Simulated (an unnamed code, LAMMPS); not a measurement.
# Amorphous Si (127 atoms): cost and accuracy of settings, part 3 of 3

Aim: see how far forces, energy and pressure of amorphous Si (127 atoms) move when the settings change, and what each change costs. A setting counts as converged where the r.m.s. difference of forces stays under 1 % of the r.m.s. force.

unnamed code; Kohn-Sham DFT, PBE, PAW (set soft_2), plane waves.

The cell: 127 Si. The quench rate of 10 K/ps is orders of magnitude faster than experiment. The starting topology of bonds comes from the classical model. Only the Γ point is sampled in the main run, in a cell whose shortest periodic width is 14 Å.

So far. Step 10 (Support functions medium): Forces differ from the reference by 0.39 meV/Å r.m.s., 0.077 % of their size, well within a tolerance of 1 %; the energy by -0.37 meV/atom. It took 96 s and 11 cycles; the reference's time can't be set against it, since the two runs asked for unlike analyses. Step 11 (Norm-conserving potentials (490 eV)): Forces differ from the reference by 3.0 meV/Å r.m.s., 0.58 % of their size.

### Step 12. With hamiltonian.dispersion = "d4" and hamiltonian.xc = "rpbe"

This functional strengthens the gradient correction of exchange, which tends to weaken binding against PBE. Changed here: hamiltonian.dispersion = "d4" and hamiltonian.xc = "rpbe".

This step: Kohn-Sham DFT, RPBE+D4, PAW (set soft_2), plane waves (unnamed code).

The input, input.yaml:

```yaml
crystal:
  lattice:
    - [13.7871, 0.0, 0.0]
    - [0.0, 13.7871, 0.0]
    - [0.0, 0.0, 13.7871]
  atoms:
    [... the 127 atom lines of step 3 ...]
kpoints:
  mp_grid: { grid: [1, 1, 1] }
hamiltonian:
  xc: rpbe
  dispersion: d4
scf:
  occupations: { method: fermi_dirac, width: 0.05 }
output:
  forces: true
  stress: true
  populations: intrinsic
  dos:
    method: { smearing: { sigma: 0.15 } }
    de: 0.1
    projected: { site_lists: { Si: [Si] } }
  eigenvalues: true
```

Run with:

```sh
$ dft run input.yaml --threads 4 --pin off --max-ram 8192MiB --backend cpu --events-out ev --progress --plain --runs-dir out
```

Numbers of over 12 decimals in the logs are rounded to 6 here.

The log of the run:

```text
[...]
Crystal: 127 atoms, lattice volume = 2620.709 Å³
Basis set: ecut = 420 eV, 51219 PW (Γ), exchange–correlation on 192×192×192 points (8 copies of the dense FFT grid, shifted against one another)
Bands: 381, of which v1, the nominal top of the filled ones, is band 254 counted from 1 (253 counted from 0)
Symmetry: 1 space group operations
[...]
k-points: 1
[...]
SCF iter   1: F=—  HF=-81189.040557 eV  |F-HF|=—  |Δ(HF+E_count)|=         —  Δρ=3.71e-3  dr2=9.71e-1  ethr=1.77e-3  ⟨swp⟩=6.0  Hψ=1760  notcnv=0  defer=58
[...]
SCF iter   9: F=—  HF=-81188.961058 eV  |F-HF|=—  |Δ(HF+E_count)|=   1.07e-6  Δρ=1.30e-6  dr2=2.06e-7  ethr=2.04e-10  ⟨swp⟩=2.0  Hψ=551  notcnv=0  defer=88
SCF iter  10: F=-81188.961058 eV  HF=-81188.961058 eV  |F-HF|=1.00e-8  |Δ(HF+E_count)|=   1.54e-7  Δρ=4.82e-7  dr2=2.31e-8  ethr=1.97e-11  ⟨swp⟩=15.0  Hψ=2238  notcnv=0
[...]
SCF 1 converged in 10 iterations: F = -81188.961058 eV  dr2 = 2.31e-8
[...]
SCF converged after 10 iterations
Free energy (F): -81188.961058 eV
[...]
Internal energy: -81188.779496 eV  (E = F + TS)
E sigma→0 (E₀):  -81188.870277 eV
Entropy (-TS):   -0.181562 eV (-1.430 meV/atom)
Fermi energy:    6.281056 eV
[...]
Σ components = -81188.961058   (vs F -81188.961058, Δ=0.00e0)
--- Forces (eV/Å), atoms counted from 1 ---
  atom   1  Si     0.01198088     0.27407942     0.33709078
  atom   2  Si    -0.00688254    -0.38852089    -0.29231804
  atom   3  Si     1.43363480    -0.14831934     0.04718872
  atom   4  Si     0.29171530    -0.08051584    -0.68881397
[...]
atom 127  Si    -0.14328306    -0.11121785     0.48626631
  max |Σ_I F_I| component: 7.82e-6 eV/Å
--- Stress (GPa, compression-positive) ---
       -4.555303       0.843745       1.605638
        0.843745      -3.089404      -0.886020
        1.605638      -0.886020      -3.009018
  P = ⅓ Tr σ = -3.5512 GPa (-35.512 kbar)
--- Band table (eV) ---
[...]
--- intrinsic populations: 127 sites ---
  site symbol       q [e]
     0     Si      4.0016
     1     Si      3.9604
     2     Si      3.9500
[...]
126     Si      4.0226
  spilling = -0.000000 (of n_electrons = 508.000000)
```

It took 50 s on 4 threads of Arm Neoverse V1, shared host; peak memory 2.9 GiB.

Forces differ from the reference by 113 meV/Å r.m.s., 22 % of their size; the pressure by -3.0 GPa. The program warns that the dispersion model switches parameters near this geometry, so part of the change in forces and pressure may be an artefact.

### Step 13. What each setting buys

Differences are against the plane-wave reference (Kohn-Sham DFT, PBE, PAW (set soft_2), plane waves), whose r.m.s. force component is 0.506 eV/Å. Energies are set beside the reference only for runs with its functional, potentials and electron count. The program adds a Pulay correction for the finite basis to its stress, so pressure follows the cutoff otherwise than in a code without one. Times are for 4 threads of Arm Neoverse V1, shared host. The reference's time includes grids, which some other runs skip.

| run | Δ force, r.m.s. (meV/Å) | share of r.m.s. force (%) | Δ energy (meV/atom) | Δ pressure (GPa) | cycles | time | host memory (GiB) |
| --- | --- | --- | --- | --- | --- | --- | --- |
| reference | - | - | - | - | 9 | 48 s | 2.9 |
| dispersion D3(BJ)+ATM ‡ | 36.2 | 7.15 | - | -1.80 | 9 | 46 s | 2.9 |
| functional LDA | 34.3 | 6.78 | - | -3.19 | 9 | 44 s | 2.7 |
| support functions low | 0.42 | 0.083 | -0.371 | 0.0157 | 9 | 81 s | 2.5 |
| cutoff 500 eV | 0.062 | 0.0122 | -0.155 | -7.0e-4 | 9 | 59 s | 3.7 |
| cutoff 300 eV | 3.25 | 0.642 | 17.0 | 0.0451 | 10 | 30 s | 1.9 |
| k-mesh 2×2×2 | 58.1 | 11.5 | 2.03 | 0.123 | 10 | 12 min | 7.4 |
| support functions medium | 0.388 | 0.0767 | -0.371 | 0.0143 | 11 | 96 s | 2.5 |
| norm-conserving potentials (490 eV) | 2.95 | 0.584 | - | -0.0056 | 12 | 54 s | 3.2 |
| hamiltonian.dispersion = "d4" and hamiltonian.xc = "rpbe" ‡ | 113 | 22.4 | - | -2.95 | 10 | 50 s | 2.9 |

‡ The program warns that the dispersion model switches parameters near this geometry, so part of these differences may be an artefact.

### Step 14. What the reference run shows

With the settings judged, the reference run is read for its physics.

Neighbours are counted within 2.88 Å (Si-Si).

Length of the force by element and coordination:

| element | coordination | atoms | mean length of the force (eV/Å) | spread | least | most |
| --- | --- | --- | --- | --- | --- | --- |
| Si | all | 127 | 0.806 | 0.345 | 0.0791 | 1.90 |
| Si | 4 | 121 | 0.800 | 0.338 | 0.0972 | 1.90 |
| Si | 5 | 6 | 0.910 | 0.460 | 0.0791 | 1.49 |

The mean of these charges, 0.045 e, is only the charge that the projection spills.

Löwdin charges by element and coordination (they lack the spilled electrons, 0.045 e an atom on average):

| element | coordination | atoms | mean charge (e) | spread | least | most |
| --- | --- | --- | --- | --- | --- | --- |
| Si | all | 127 | 0.0448 | 0.0217 | -0.0363 | 0.0971 |
| Si | 4 | 121 | 0.0449 | 0.0212 | -0.0363 | 0.0971 |
| Si | 5 | 6 | 0.0415 | 0.0289 | 0.007 | 0.0813 |

States in the cell by windows of 0.5 eV, zero at the Fermi level; the larger projections on atomic orbitals stand beside the total:

| from (eV) | to (eV) | total | Si p | Si s |
| --- | --- | --- | --- | --- |
| -10 | -9.5 | 14.3 | 4.5 | 9.7 |
| -9.5 | -9 | 27.4 | 9.1 | 18.1 |
| -9 | -8.5 | 20.4 | 7.6 | 12.7 |
| -8.5 | -8 | 14.6 | 6.0 | 8.5 |
| -8 | -7.5 | 15.4 | 6.9 | 8.4 |
| -7.5 | -7 | 13.9 | 6.7 | 7.1 |
| -7 | -6.5 | 15.9 | 7.8 | 7.9 |
| -6.5 | -6 | 19.5 | 10.7 | 8.7 |
| -6 | -5.5 | 18.5 | 11.1 | 7.2 |
| -5.5 | -5 | 18.0 | 12.0 | 5.9 |
| -5 | -4.5 | 18.4 | 14.1 | 4.1 |
| -4.5 | -4 | 26.4 | 23.0 | 3.1 |
| -4 | -3.5 | 30.6 | 27.5 | 2.8 |
| -3.5 | -3 | 35.6 | 32.4 | 2.9 |
| -3 | -2.5 | 35.2 | 32.4 | 2.4 |
| -2.5 | -2 | 40.1 | 37.0 | 2.6 |
| -2 | -1.5 | 32.4 | 30.0 | 1.7 |
| -1.5 | -1 | 30.7 | 28.3 | 1.7 |
| -1 | -0.5 | 17.1 | 15.5 | 1.1 |
| -0.5 | 0 | 9.7 | 8.0 | 1.3 |
| 0 | 0.5 | 10.9 | 7.7 | 2.4 |
| 0.5 | 1 | 22.6 | 14.2 | 6.2 |
| 1 | 1.5 | 28.6 | 18.1 | 7.1 |
| 1.5 | 2 | 37.0 | 23.6 | 8.1 |
| 2 | 2.5 | 37.6 | 24.4 | 7.0 |
| 2.5 | 3 | 42.2 | 27.0 | 6.7 |

The curve was stored every 0.100 eV, coarse against its broadening of 0.08 eV, so these counts are rough.

Between -13 and -10 eV lie 54 more states.

The levels nearest the highest filled one (over half full), pooled over k-points and spins:

| level less the highest filled one (eV) | occupation |
| --- | --- |
| -0.478 | 2 |
| -0.430 | 2 |
| -0.35 | 2.00 |
| -0.270 | 2.00 |
| -0.0633 | 1.82 |
| 0 | 1.48 |
| 0.108 | 0.494 |
| 0.165 | 0.191 |
| 0.301 | 0.014 |
| 0.395 | 0.002 |
| 0.469 | 0 |
| 0.577 | 0 |

Valence density in the ab plane at fractional z = 0.170, with atoms of Si within 0.2 Å of it. It is the smooth field of the valence electrons, not physical close to the nuclei.

Values in e/Å³, 13 rows by 16 columns, each cell a mean:
```
0.25 0.15 0.20 0.21 0.21 0.25 0.41 0.36 0.35 0.39 0.28 0.39 0.16 0.09 0.22 0.31
0.07 0.04 0.15 0.30 0.44 0.36 0.35 0.18 0.09 0.11 0.25 0.41 0.27 0.31 0.24 0.21
0.05 0.08 0.25 0.28 0.17 0.24 0.21 0.09 0.10 0.18 0.22 0.32 0.25 0.22 0.18 0.14
0.12 0.20 0.25 0.32 0.22 0.20 0.17 0.14 0.27 0.39 0.21 0.10 0.07 0.07 0.19 0.26
0.22 0.13 0.22 0.38 0.38 0.35 0.18 0.07 0.13 0.16 0.07 0.05 0.11 0.16 0.29 0.39
0.10 0.06 0.05 0.17 0.34 0.29 0.11 0.04 0.09 0.12 0.08 0.16 0.43 0.32 0.15 0.13
0.14 0.16 0.08 0.13 0.28 0.18 0.07 0.13 0.29 0.27 0.09 0.12 0.26 0.18 0.07 0.06
0.25 0.40 0.20 0.13 0.17 0.20 0.24 0.43 0.25 0.35 0.15 0.07 0.10 0.16 0.12 0.09
0.09 0.18 0.14 0.08 0.12 0.36 0.40 0.33 0.26 0.42 0.31 0.31 0.31 0.27 0.22 0.05
0.02 0.04 0.06 0.12 0.26 0.40 0.30 0.10 0.07 0.25 0.28 0.33 0.32 0.31 0.20 0.03
0.02 0.03 0.11 0.30 0.47 0.27 0.11 0.05 0.04 0.10 0.14 0.08 0.12 0.29 0.21 0.05
0.10 0.15 0.33 0.42 0.27 0.17 0.16 0.13 0.06 0.05 0.09 0.09 0.11 0.22 0.29 0.17
0.36 0.36 0.34 0.23 0.09 0.08 0.23 0.33 0.29 0.28 0.31 0.26 0.08 0.09 0.28 0.26
```
Columns run along a (13.8 Å), rows up along b (13.8 Å). Atoms in or near the plane, at fractional coordinates: Si at (0.83, 0.30), Si at (0.65, 0.98), Si at (0.76, 0.85), Si at (0.97, 0.00), Si at (0.53, 0.43), Si at (0.17, 0.72), Si at (0.65, 0.29), Si at (0.30, 0.61).

Electrostatic potential energy in the ab plane at fractional z = 0.170, with atoms of Si within 0.2 Å of it. With pseudopotentials it is smooth inside the atoms' cores, unlike the true potential.

Values in eV, 13 rows by 16 columns, each cell a mean:
```
 -6   7   5   4   6  -1  -1 -22  -8  -8 -34  -6   6   8   1 -22
  9   9   6  -2   0 -29 -13   6   8   8   4 -17 -31   1   3   4
  9   8   0   2   7   4   6   9   8   7   5  -8 -19   4   5   7
  7   2 -36 -25   6   6   6   7   1   2   6   8   9   9   2  -3
  5   7  -3  -1 -20 -17   6   9   6   7   9   9   8   7  -4 -15
  9   9   9   6 -20 -18   7   9   9   7   8   7   1   1   7   7
  7   7   9   7   3   6   9   5 -10   0   8   8   5   7   9   9
  5   2   6   7   5   5   1  -4 -39 -17   7   9   8   7   8   9
  8   6   6   9   8   0 -19   0   2  -5 -23  -1 -10 -28   0   9
 10   9   9   8   4  -1   4   8   8  -6 -30  -4  -9 -25   1   9
 10   9   7 -12 -12   4   8   9   9   8   7   8   8   3   4   9
  8   5   1  -9  -8   6   7   8   9   9   8   9   8   0   1   6
-12  -3 -14   4   8   8   4 -14  -4  -1 -18   1   9   8  -1 -31
```
Columns run along a (13.8 Å; values clipped at the 3rd and 97th percentile), rows up along b (13.8 Å). Atoms in or near the plane, at fractional coordinates: Si at (0.83, 0.30), Si at (0.65, 0.98), Si at (0.76, 0.85), Si at (0.97, 0.00), Si at (0.53, 0.43), Si at (0.17, 0.72), Si at (0.65, 0.29), Si at (0.30, 0.61).

Löwdin charges run from -0.04 to +0.10 e, about a mean that is the spilled charge alone. Within 0.4 eV of the Fermi level the largest share is Si p (80 % of the projected weight).

### Step 15. Local order

Bonds and neighbours are counted at the geometry of the runs.

Density 2.26 g/cm³, 20.64 Å³ an atom.

Pair distribution function in bins of 0.2 Å:

| r (Å) | total |
| --- | --- |
| 2.20 | 0.40 |
| 2.40 | 4.92 |
| 2.60 | 0.45 |
| 2.80 | 0.03 |
| 3.00 | 0.06 |
| 3.20 | 0.20 |
| 3.40 | 0.63 |
| 3.60 | 1.35 |
| 3.80 | 1.99 |
| 4.00 | 1.83 |
| 4.20 | 1.16 |
| 4.40 | 1.06 |
| 4.60 | 0.86 |
| 4.80 | 0.85 |
| 5.00 | 0.77 |
| 5.20 | 0.73 |
| 5.40 | 0.83 |
| 5.60 | 0.99 |
| 5.80 | 1.15 |
| 6.00 | 1.14 |
| 6.20 | 0.94 |
| 6.40 | 0.89 |
| 6.60 | 0.95 |
| 6.80 | 0.99 |

Bonds by pair of elements; cutoffs follow the first minimum of g(r), held within bounds set by covalent radii, and pairs that aren't listed don't count as bonded:

| pair A-B | cutoff (Å) | bonds | mean length (Å) | spread (Å) | shortest (Å) | B about A | A about B |
| --- | --- | --- | --- | --- | --- | --- | --- |
| Si-Si | 2.88 | 257 | 2.40 | 0.083 | 2.25 | 4.05 | 4.05 |

How many atoms have how many bonded neighbours:

| element | mean | 4 | 5 |
| --- | --- | --- | --- |
| Si | 4.05 | 121 | 6 |

Bond angles, per cent of each kind in bins of 5°:

| angle (°) | Si-Si-Si |
| --- | --- |
| 50–55 | 0.1 |
| 55–60 | 0.3 |
| 60–65 | 0.3 |
| 65–70 | 0.1 |
| 70–75 | 0.1 |
| 75–80 | 1.1 |
| 80–85 | 0.8 |
| 85–90 | 3.9 |
| 90–95 | 6.0 |
| 95–100 | 10.7 |
| 100–105 | 13.6 |
| 105–110 | 16.8 |
| 110–115 | 18.3 |
| 115–120 | 9.4 |
| 120–125 | 8.4 |
| 125–130 | 5.6 |
| 130–135 | 2.0 |
| 135–140 | 1.5 |
| 140–145 | 0.4 |
| 145–150 | 0.0 |
| 150–155 | 0.1 |
| 155–160 | 0.1 |
| 160–165 | 0.1 |
| 165–170 | 0.0 |
| 170–175 | 0.1 |

Bond angles (no mean is given where the spread exceeds 20°):

| angle | count | mean (°) | spread (°) |
| --- | --- | --- | --- |
| Si-Si-Si | 786 | 109 | 13.1 |

Bond length by coordination (bonds to H left out):

| element | coordination | atoms | mean bond length (Å) |
| --- | --- | --- | --- |
| Si | 4 | 121 | 2.39 |
| Si | 5 | 6 | 2.49 |

Rings of the network by King's shortest-path rule, up to 12 atoms, one path for each pair of neighbours; H, halogens, alkali and alkaline-earth atoms are left out, and the last column divides by all other atoms, bonded or not:

| ring size (atoms) | rings | per network atom |
| --- | --- | --- |
| 3 | 2 | 0.016 |
| 4 | 3 | 0.024 |
| 5 | 59 | 0.465 |
| 6 | 112 | 0.882 |
| 7 | 56 | 0.441 |
| 8 | 4 | 0.031 |

The first maximum of g(r) stands at about 2.4 Å. By these cutoffs 95 % of Si atoms have 4 bonded neighbours. The Si-Si-Si angle averages 109° with a spread of 13°. Bonds at Si atoms with 4 neighbours average 2.39 Å, against 2.49 Å at those with 5. Rings of 6 atoms are the most common (47 % of those counted); sizes run from 3 to 8.

A closer look about Si37, whose charge lies farthest from its element's mean: 15 atoms, nearest first, numbered in the order of the input, with positions taken from that point.

| atom | x | y | z | distance (Å) | bonds | Löwdin charge (e) | Fx | Fy | Fz (eV/Å) |
| --- | --- | --- | --- | --- | --- | --- | --- | --- | --- |
| Si37 | 0.00 | 0.00 | 0.00 | 0.00 | 4 | -0.04 | -0.23 | 0.10 | 0.40 |
| Si86 | 2.26 | -0.17 | 0.27 | 2.28 | 4 | 0.07 | 0.73 | -0.02 | 0.47 |
| Si24 | -0.39 | 2.20 | 0.78 | 2.37 | 4 | 0.09 | 0.34 | -0.75 | -0.27 |
| Si118 | -1.10 | -1.61 | 1.39 | 2.40 | 4 | 0.04 | -0.33 | 0.48 | 0.04 |
| Si82 | -0.96 | 1.86 | -1.80 | 2.76 | 5 | 0.08 | 0.27 | -1.00 | 0.89 |
| Si93 | -2.91 | -0.06 | 1.41 | 3.24 | 4 | 0.06 | -0.12 | -0.43 | 0.32 |
| Si76 | -0.13 | 0.12 | -3.35 | 3.35 | 4 | 0.06 | -0.69 | 0.70 | 0.41 |
| Si58 | -2.07 | -1.13 | -2.66 | 3.56 | 4 | 0.07 | -0.20 | -0.21 | -0.57 |
| Si109 | -3.50 | -0.21 | -0.93 | 3.63 | 4 | 0.04 | 0.52 | -0.22 | 0.08 |
| Si33 | 3.10 | 1.01 | -1.60 | 3.63 | 4 | 0.04 | -0.23 | -0.09 | -0.37 |
| Si94 | 2.86 | -2.41 | -0.14 | 3.74 | 4 | 0.04 | 0.58 | -0.21 | -0.67 |
| Si32 | -2.29 | 2.30 | 2.12 | 3.87 | 4 | 0.04 | -0.07 | -1.28 | 0.32 |
| Si23 | -1.52 | -3.66 | 0.16 | 3.97 | 4 | 0.05 | -0.61 | 0.19 | -0.17 |
| Si119 | 2.17 | -0.37 | -3.32 | 3.98 | 4 | 0.05 | -0.08 | 0.55 | 0.37 |
| Si122 | -0.40 | -1.60 | 3.67 | 4.02 | 4 | 0.06 | 0.51 | 0.18 | 0.28 |

The column of bonds counts only the pairs Si-Si within 2.88 Å; other neighbours, such as metal atoms beside each other in a compound, aren't counted, and periodic images can show an atom twice.

### Step 16. What came out

```
free energy per atom         : -635.5608 eV/atom
pressure                     : -0.5991 GPa
r.m.s. force component       : 0.506 eV/Å
wall time of the 10 DFT runs : 20 min
```

What this shows: Tightening the reference moves its forces by 0.012 % with a cutoff of 500 eV and 11 % with the k-mesh 2×2×2, so it isn't converged in k-sampling. Of the other numerical variants, support functions medium (0.077 %), support functions low (0.083 %) and cutoff 300 eV (0.64 %) stay within 1 % of the reference. Dispersion D3(BJ)+ATM (7.1 %) and hamiltonian.dispersion = "d4" and hamiltonian.xc = "rpbe" (22 %) is in doubt, since the dispersion model switches parameters near this geometry. Among the changes of functional, dispersion, potentials or spin set against this reference that can be judged, functional LDA moves the forces most, by 34 meV/Å r.m.s. (6.8 %). Left aside here: dispersion D3(BJ)+ATM (36 meV/Å) and hamiltonian.dispersion = "d4" and hamiltonian.xc = "rpbe" (113 meV/Å). At 127 atoms the fastest of the runs at a preset level, support functions low, takes roughly 1.7 times the time of plane waves (whose run also made extra analyses, so the like-for-like ratio is larger), in 9 SCF cycles against 9. Differences between support functions and plane waves include what basis error the plane-wave run still has.

Counting bands leaves a spacing of only 0.11 eV (at Γ alone), which the smearing bridges: 4 levels are partly filled by over 2 %, so a gap, if any, is small at this level. With the cutoffs above, 95 % of Si atoms have 4 bonded neighbours.

Caveats: The force components of 0.51 eV/Å r.m.s. reflect the temperature of the frame as well as the gap between the generating potential and DFT. The pressure of a single frame lacks the kinetic term.

Against the measurements quoted at the start:

| quantity | measured | this cell | difference | method of the measurement |
| --- | --- | --- | --- | --- |
| number of Si about Si | 3.9 | 4.05 | +3.8 % | X-ray diffraction |

The cell differs from the measured neighbour counts by up to 3.8 %. The network comes from the model that made the cell; DFT did not move the atoms, so distances and counts test that model. Our coordination numbers hang on a cutoff, and experiments count neighbours in their own ways.

[Logs are printed without paths, hosts, clocks, repeated set-up lines and the standing remarks that a program may print on its own settings, such as how far it seeks lower states.]

[Hosts, paths, dates, database ids (printed as entryN), source tags and the programs' standing remarks are cut or masked in the printed files.]
